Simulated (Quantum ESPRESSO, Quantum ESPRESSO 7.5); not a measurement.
# 1T-SnSSe, 1 layer against a metal electrode, stepped through the charge of the slab

Aim: how the results for 1T-SnSSe, 1 layer against a metal electrode change with the charge of the slab.

Calculated with Quantum ESPRESSO 7.5; plane-wave DFT, PBE, GBRV ultrasoft pseudopotentials (geometry by pw.x at PBE-D3(BJ), GBRV ultrasoft).

**1. Set-up**

The cell holds 3 atoms: 1 Se, 1 Sn and 1 S. Its edges and angles: a = 3.785 Å, b = 3.785 Å, c = 18.048 Å, α = 90.0°, β = 90.0°, γ = 120.0°. It derives from SnSSe. Vacuum lies along c.

Set-up: The slab is relaxed neutral under PBE-D3(BJ), then held. ESM with bc3: vacuum below and a metal electrode about 6 Å above the top atoms. Fermi-Dirac smearing of 0.004 Ry and a dense mesh. Charges are set per cell from the starting area.

Members 2, 3, 4.5, 6, 7 and 8 took the same steps and show in the table alone.

This sheet is a model structure: its symmetry is held, and its stability is not tested here.

**2. Variable-cell relaxation of the reference**

What the set-up leaves free in this member is relaxed.

Contents of ref.relax.in:

```
&control
  prefix = 'ref.relax'
  outdir = './out'
  pseudo_dir = './pseudo'
  nstep = 80
  forc_conv_thr = 0.0004
  calculation = 'vc-relax'
  etot_conv_thr = 1e-06
/
&system
  ibrav = 0
  nat = 3
  ntyp = 3
  ecutwfc = 50
  ecutrho = 250
  vdw_corr = 'grimme-d3'
  dftd3_version = 4
  occupations = 'smearing'
  smearing = 'fd'
  degauss = 0.004
/
&electrons
  conv_thr = 1e-09
  mixing_beta = 0.4
  electron_maxstep = 120
  mixing_mode = 'plain'
/
&ions
/
&cell
  cell_dofree = '2Dxy'
  press_conv_thr = 0.3
/
ATOMIC_SPECIES
  Se  78.9710  se_pbe_v1.uspp.F.UPF
  Sn  118.7100  sn_pbe_v1.4.uspp.F.UPF
  S   32.0600  s_pbe_v1.4.uspp.F.UPF
CELL_PARAMETERS angstrom
  3.78500000000000 0.00000000000000 0.00000000000000
  -1.89250000000000 3.27790615332410 0.00000000000000
  0.00000000000000 0.00000000000000 18.04787102000359
ATOMIC_POSITIONS crystal
  Se  0.666666666700 0.333333333300 0.443265579144
  Sn  0.000000000000 0.000000000000 0.507175822503
  S   0.333333333300 0.666666666700 0.556734420856
K_POINTS automatic
  12 12 1 0 0 0
```

Run with:

```console
$ OMP_NUM_THREADS=1 mpirun -n 4 pw.x -nk 4 -in ref.relax.in > ref.relax.out
```

The program printed:

```text
Program PWSCF v.7.5 starts
[citation notice left out]

     Parallel version (MPI & OpenMP), running on       4 processor cores
     Number of MPI processes:                 4
     Threads/MPI process:                     1

     MPI processes distributed on     1 nodes
[...]
Current dimensions of program PWSCF are:
     Max number of different atomic species (ntypx) = 10
     Max number of k-points (npk) =  40000
     Max angular momentum in pseudopotentials (lmaxx) =  4
     Message from routine setup:
     using ibrav=0 with symmetry is DISCOURAGED, use correct ibrav instead

     K-points division:     npool     =       4
     Subspace diagonalization in iterative solution of the eigenvalue problem:
     a serial algorithm will be used

     G-vector sticks info
     --------------------
     sticks:   dense  smooth     PW     G-vecs:    dense   smooth      PW
     Sum         871     703    199               100677    72075   11429

     Using Slab Decomposition

     bravais-lattice index     =            0
     lattice parameter (alat)  =       7.1526  a.u.
     unit-cell volume          =    1511.0714 (a.u.)^3
     number of atoms/cell      =            3
     number of atomic types    =            3
     number of electrons       =        26.00
     number of Kohn-Sham states=           17
     kinetic-energy cutoff     =      50.0000  Ry
     charge density cutoff     =     250.0000  Ry
     scf convergence threshold =      1.0E-09
     mixing beta               =       0.4000
     number of iterations used =            8  plain     mixing
     energy convergence thresh.=      1.0E-06
     force convergence thresh. =      4.0E-04
     press convergence thresh. =      3.0E-01
     Exchange-correlation=  SLA  PW   PBX  PBC
                           (   1   4   3   4   0   0   0)
     nstep                     =           80

     celldm(1)=   7.152613  celldm(2)=   0.000000  celldm(3)=   0.000000
     celldm(4)=   0.000000  celldm(5)=   0.000000  celldm(6)=   0.000000

     crystal axes: (cart. coord. in units of alat)
               a(1) = (   1.000000   0.000000   0.000000 )
               a(2) = (  -0.500000   0.866025   0.000000 )
               a(3) = (   0.000000   0.000000   4.768262 )

     reciprocal axes: (cart. coord. in units 2 pi/alat)
               b(1) = (  1.000000  0.577350 -0.000000 )
               b(2) = (  0.000000  1.154701  0.000000 )
               b(3) = (  0.000000 -0.000000  0.209720 )

     PseudoPot. # 1 for Se read from file:
     ./pseudo/se_pbe_v1.uspp.F.UPF
     Pseudo is Ultrasoft + core correction, Zval =  6.0
     Generated by new atomic code, or converted to UPF format
     Using radial grid of  877 points,  6 beta functions with:
                l(1) =   0
                l(2) =   0
                l(3) =   1
                l(4) =   1
                l(5) =   2
                l(6) =   2
     Q(r) pseudized with  8 coefficients,  rinner =    1.300   1.300   1.300
                                                       1.300   1.300

     PseudoPot. # 2 for Sn read from file:
     ./pseudo/sn_pbe_v1.4.uspp.F.UPF
     Pseudo is Ultrasoft + core correction, Zval = 14.0
     Generated by new atomic code, or converted to UPF format
     Using radial grid of  891 points,  6 beta functions with:
                l(1) =   0
                l(2) =   0
                l(3) =   1
                l(4) =   1
                l(5) =   2
                l(6) =   2
     Q(r) pseudized with  8 coefficients,  rinner =    1.350   1.350   1.350
                                                       1.350   1.350

     PseudoPot. # 3 for S  read from file:
     ./pseudo/s_pbe_v1.4.uspp.F.UPF
     Pseudo is Ultrasoft + core correction, Zval =  6.0
     Generated by new atomic code, or converted to UPF format
     Using radial grid of  907 points,  6 beta functions with:
                l(1) =   0
                l(2) =   0
                l(3) =   1
                l(4) =   1
                l(5) =   2
                l(6) =   2
     Q(r) pseudized with  8 coefficients,  rinner =    1.300   1.300   1.300
                                                       1.300   1.300

     atomic species   valence    mass     pseudopotential
     Se                6.00    78.97100     Se( 1.00)
     Sn               14.00   118.71000     Sn( 1.00)
     S                 6.00    32.06000     S ( 1.00)

      6 Sym. Ops. (no inversion) found

   Cartesian axes

     site n.     atom                  positions (alat units)
         1        Se     tau(   1) = (   0.5000000   0.2886751   2.1136063  )
         2        Sn     tau(   2) = (   0.0000000   0.0000000   2.4183471  )
         3        S      tau(   3) = (  -0.0000000   0.5773503   2.6546555  )

     --------------------------------------------
     DFT-D3 Dispersion Correction (3-body terms):
     --------------------------------------------
       Reference C6 values for interpolation:

         atom   Coordination number   C6
         S          0.000           268.01
         S          0.995           261.99
         S          1.990           251.62
         Se         0.000           427.35
         Se         0.990           427.57
         Se         1.981           421.05
         Sn         0.000          1255.14
         Sn         0.951          1084.09
         Sn         1.950          1010.83
         Sn         2.926           818.29
         Sn         3.912           672.20

       Values used:

         atom   Coordination number  R0_AB[au]  C6      C8
         Se         4.025            3.332    421.05  29958.36
         Sn         6.840            3.957    672.20  84369.06
         S          3.932            3.128    251.62  12327.25

         Molecular C6 ( Ry / a.u.^6 ) =      3878.57

     number of k points=    19  Fermi-Dirac smearing, width (Ry)=  0.0040
                       cart. coord. in units 2pi/alat
        k(    1) = (   0.0000000   0.0000000   0.0000000), wk =   0.0138889
        k(    2) = (   0.0000000   0.0962250   0.0000000), wk =   0.0833333
        k(    3) = (   0.0000000   0.1924501   0.0000000), wk =   0.0833333
        k(    4) = (   0.0000000   0.2886751   0.0000000), wk =   0.0833333
        k(    5) = (   0.0000000   0.3849002   0.0000000), wk =   0.0833333
        k(    6) = (   0.0000000   0.4811252   0.0000000), wk =   0.0833333
        k(    7) = (   0.0000000  -0.5773503   0.0000000), wk =   0.0416667
        k(    8) = (   0.0833333   0.1443376   0.0000000), wk =   0.0833333
        k(    9) = (   0.0833333   0.2405626   0.0000000), wk =   0.1666667
[...]
per-process dynamical memory:    95.6 Mb

     Self-consistent Calculation

     iteration #  1     ecut=    50.00 Ry     beta= 0.40
     Davidson diagonalization with overlap
     ethr =  1.00E-06,  avg # of iterations = 17.9

     negative rho (up, down):  3.745E-04 0.000E+00

     total cpu time spent up to now is       67.6 secs

     total energy              =    -227.02447730 Ry
     estimated scf accuracy    <       0.00243497 Ry

[...]
iteration # 10     ecut=    50.00 Ry     beta= 0.40
[...]
negative rho (up, down):  3.498E-04 0.000E+00

[...]
End of self-consistent calculation

[...]
the Fermi energy is    -1.7672 ev

!    total energy              =    -227.02495347 Ry
     estimated scf accuracy    <          1.9E-10 Ry
     smearing contrib. (-TS)   =      -0.00000015 Ry
     internal energy E=F+TS    =    -227.02495331 Ry

     The total energy is F=E-TS. E is the sum of the following terms:
     one-electron contribution =    -726.70778681 Ry
     hartree contribution      =     369.82150177 Ry
     xc contribution           =     -81.34261085 Ry
     ewald contribution        =     211.25568590 Ry
     DFT-D3 Dispersion         =      -0.05174333 Ry

     convergence has been achieved in  10 iterations

     negative rho (up, down):  3.498E-04 0.000E+00

     Forces acting on atoms (cartesian axes, Ry/au):

     atom    1 type  1   force =    -0.00000000   -0.00000000   -0.07592255
     atom    2 type  2   force =     0.00000000    0.00000000   -0.01372872
     atom    3 type  3   force =     0.00000000    0.00000000    0.08965127

     Total force =     0.118280     Total SCF correction =     0.000069

     Computing stress (Cartesian axis) and pressure

     negative rho (up, down):  3.498E-04 0.000E+00
          total   stress  (Ry/bohr**3)                   (kbar)     P=       19.72
   0.00008986   0.00000000  -0.00000000           13.22        0.00       -0.00
   0.00000000   0.00008986  -0.00000000            0.00       13.22       -0.00
   0.00000000   0.00000000   0.00022243            0.00        0.00       32.72

     Energy error            =      5.5E-02 Ry
     Gradient error          =      9.0E-02 Ry/Bohr
     Cell gradient error     =      1.3E+01 kbar

     number of scf cycles    =   3
     number of bfgs steps    =   2

     enthalpy           old  =    -226.9700195977 Ry
     enthalpy           new  =    -227.0249534673 Ry

     CASE: enthalpy          _new < enthalpy          _old

     new trust radius        =       0.3103823430 bohr
     new conv_thr            =       0.0000000010 Ry

     new unit-cell volume =   1641.21258 a.u.^3 (   243.20261 Ang^3 )
     density =      1.56863 g/cm^3

CELL_PARAMETERS (angstrom)
   3.944625821  -0.000000000   0.000000000
  -1.972312911   3.416146170   0.000000000
   0.000000000   0.000000000  18.047871020

ATOMIC_POSITIONS (crystal)
Se               0.6666666667        0.3333333333        0.4233563666
Sn               0.0000000000        0.0000000000        0.5056408345
S                0.3333333333        0.6666666667        0.5781786213

[...]
NEW-OLD atomic charge density approx. for the potential
     New effective cutoffs (rho, wfc):  249.00   49.88

     negative rho (up, down):  4.769E-04 0.000E+00

     total cpu time spent up to now is       90.6 secs

     per-process dynamical memory:    95.6 Mb

[...]
!    total energy              =    -227.05578006 Ry
[...]
Total force =     0.034159     Total SCF correction =     0.000022
[...]
number of bfgs steps    =   3
[...]
new trust radius        =       0.0935436396 bohr
[...]
!    total energy              =    -227.05886313 Ry
[...]
Total force =     0.013299     Total SCF correction =     0.000037
[...]
number of bfgs steps    =   4
[...]
new trust radius        =       0.0794954703 bohr
[...]
!    total energy              =    -227.06156542 Ry
[...]
Total force =     0.003079     Total SCF correction =     0.000035
[...]
number of bfgs steps    =   5
[...]
new trust radius        =       0.0874450173 bohr
[...]
!    total energy              =    -227.06536727 Ry
[...]
Total force =     0.015467     Total SCF correction =     0.000046
[...]
number of bfgs steps    =   6
[...]
new trust radius        =       0.1311675259 bohr
[...]
!    total energy              =    -227.06964595 Ry
[...]
Total force =     0.022676     Total SCF correction =     0.000010
[...]
number of bfgs steps    =   7
[...]
new trust radius        =       0.1943382795 bohr
[...]
!    total energy              =    -227.07326463 Ry
[...]
Total force =     0.016599     Total SCF correction =     0.000048
[...]
number of bfgs steps    =   8
[...]
new trust radius        =       0.0406408007 bohr
[...]
!    total energy              =    -227.07387212 Ry
[...]
Total force =     0.004778     Total SCF correction =     0.000055
[...]
number of bfgs steps    =   9
[...]
new trust radius        =       0.0186456987 bohr
[...]
Self-consistent Calculation

     iteration #  1     ecut=    50.00 Ry     beta= 0.40
     Davidson diagonalization with overlap
     ethr =  1.00E-06,  avg # of iterations =  6.0

     Threshold (ethr) on eigenvalues was too large:
     Diagonalizing with lowered threshold

     Davidson diagonalization with overlap
     ethr =  5.47E-08,  avg # of iterations =  3.9

     negative rho (up, down):  2.299E-04 0.000E+00

     total cpu time spent up to now is      277.6 secs

     total energy              =    -227.07392874 Ry
     estimated scf accuracy    <       0.00001432 Ry

[...]
iteration #  8     ecut=    50.00 Ry     beta= 0.40
[...]
negative rho (up, down):  2.312E-04 0.000E+00

[...]
End of self-consistent calculation

          k = 0.0000 0.0000 0.0000 (  8885 PWs)   bands (ev):

   -23.0570 -23.0570 -23.0151 -22.9984 -22.9984 -15.5572 -14.0412  -7.3997
    -3.1343  -2.7587  -2.7587  -1.7953  -1.7953  -0.0536   1.5445   3.0362
     3.0362

          k = 0.0000 0.0978 0.0000 (  8946 PWs)   bands (ev):

   -23.0602 -23.0536 -23.0131 -23.0013 -22.9986 -15.4847 -13.9882  -7.4106
    -3.2650  -3.0923  -2.9100  -2.2633  -1.8140   0.2842   1.9778   2.8566
     3.2023

          k = 0.0000 0.1955 0.0000 (  8986 PWs)   bands (ev):

   -23.0698 -23.0446 -23.0097 -23.0041 -22.9983 -15.2716 -13.8413  -7.4865
    -4.2376  -3.2622  -3.1638  -2.9401  -1.8920   0.5414   2.2589   3.2991
     3.5881

          k = 0.0000 0.2933 0.0000 (  9018 PWs)   bands (ev):

   -23.0845 -23.0345 -23.0171 -22.9952 -22.9942 -14.9343 -13.6386  -7.7469
    -5.1508  -3.8542  -3.6580  -2.8434  -2.0207   0.1681   2.4480   3.7908
     3.9453

          k = 0.0000 0.3911 0.0000 (  9036 PWs)   bands (ev):

   -23.1003 -23.0284 -23.0243 -22.9880 -22.9833 -14.5107 -13.4503  -8.2341
    -5.8290  -4.2395  -3.9946  -2.7390  -2.1539  -0.3756   2.5043   3.7126
     4.1161

          k = 0.0000 0.4888 0.0000 (  9056 PWs)   bands (ev):

   -23.1122 -23.0292 -23.0265 -22.9802 -22.9753 -14.0839 -13.3685  -8.7200
    -6.2815  -4.3069  -4.2153  -2.7073  -2.2502  -0.7738   2.4332   3.6219
     4.1488

[...]
k = 0.3387 0.5866 0.0000 (  9042 PWs)   bands
[key lines of the parts left out:]
total energy              =    -227.07393002 Ry
the Fermi energy is    -1.3102 ev
convergence has been achieved in   8 iterations
```

Wall time 5.9 min (4 MPI ranks of Arm Neoverse V1, shared host); peak memory 0.8 GiB; 24 min of CPU time.

Step by step:

```tsv
step	energy less that of the first step (eV)	largest force (eV/Å)	volume (Å³)
1	0.0000	5.1913	223.92
2	-1.2514	3.6330	231.50
3	-1.9988	2.3050	237.57
4	-2.4183	0.6672	243.20
5	-2.4602	0.2461	243.05
6	-2.4970	0.0560	240.76
7	-2.5487	0.3179	235.57
8	-2.6069	0.4547	227.88
9	-2.6562	0.3129	216.73
10	-2.6644	0.0951	216.41
11	-2.6652	0.0147	216.92
12	-2.6652	0.0069	216.88
13	-2.6530	0.0069	216.88
```

```tsv
cell as run	before	after	change
a (Å)	3.785	3.725	-1.6 %
b (Å)	3.785	3.725	-1.6 %
```

The atoms that moved most (Å, along periodic axes as changes of fractional coordinates times the final cell, across vacuum about the mean position):

```tsv
atom	dx	dy	dz	length
S3	0.000	0.000	0.542	0.542
Se1	0.000	0.000	-0.508	0.508
Sn2	0.000	0.000	-0.034	0.034
```

Final coordinates:

```
Se Sn S
1.0
     3.72501    0.00000    0.00000
    -1.86250    3.22595    0.00000
     0.00000    0.00000   18.04787
Se Sn S
1 1 1
Direct
  0.66667 0.33333 0.41512
  0.00000 0.00000 0.50531
  0.33333 0.66667 0.58675
```

 The last row is no step: it is a fresh SCF in the final cell with a new plane-wave basis, +12 meV from the row before, a sign that the cell is biased by the basis (Pulay stress).

This step gave:

```
free energy  : -3089.4860 eV
Fermi energy : -1.333 eV
```

(Continued in part 2 of 2.)

[Logs are printed without paths, hosts, clocks, repeated set-up lines and the standing remarks that a program may print on its own settings, such as how far it seeks lower states.]

[Hosts, paths, dates, database ids (printed as entryN), source tags and the programs' standing remarks are cut or masked in the printed files.]

[Maps of the electrostatic potential energy from the unnamed code leave out the sawtooth potential of an applied field or a dipole correction, so their vacuum need not be flat; planar profiles and work functions include it.]
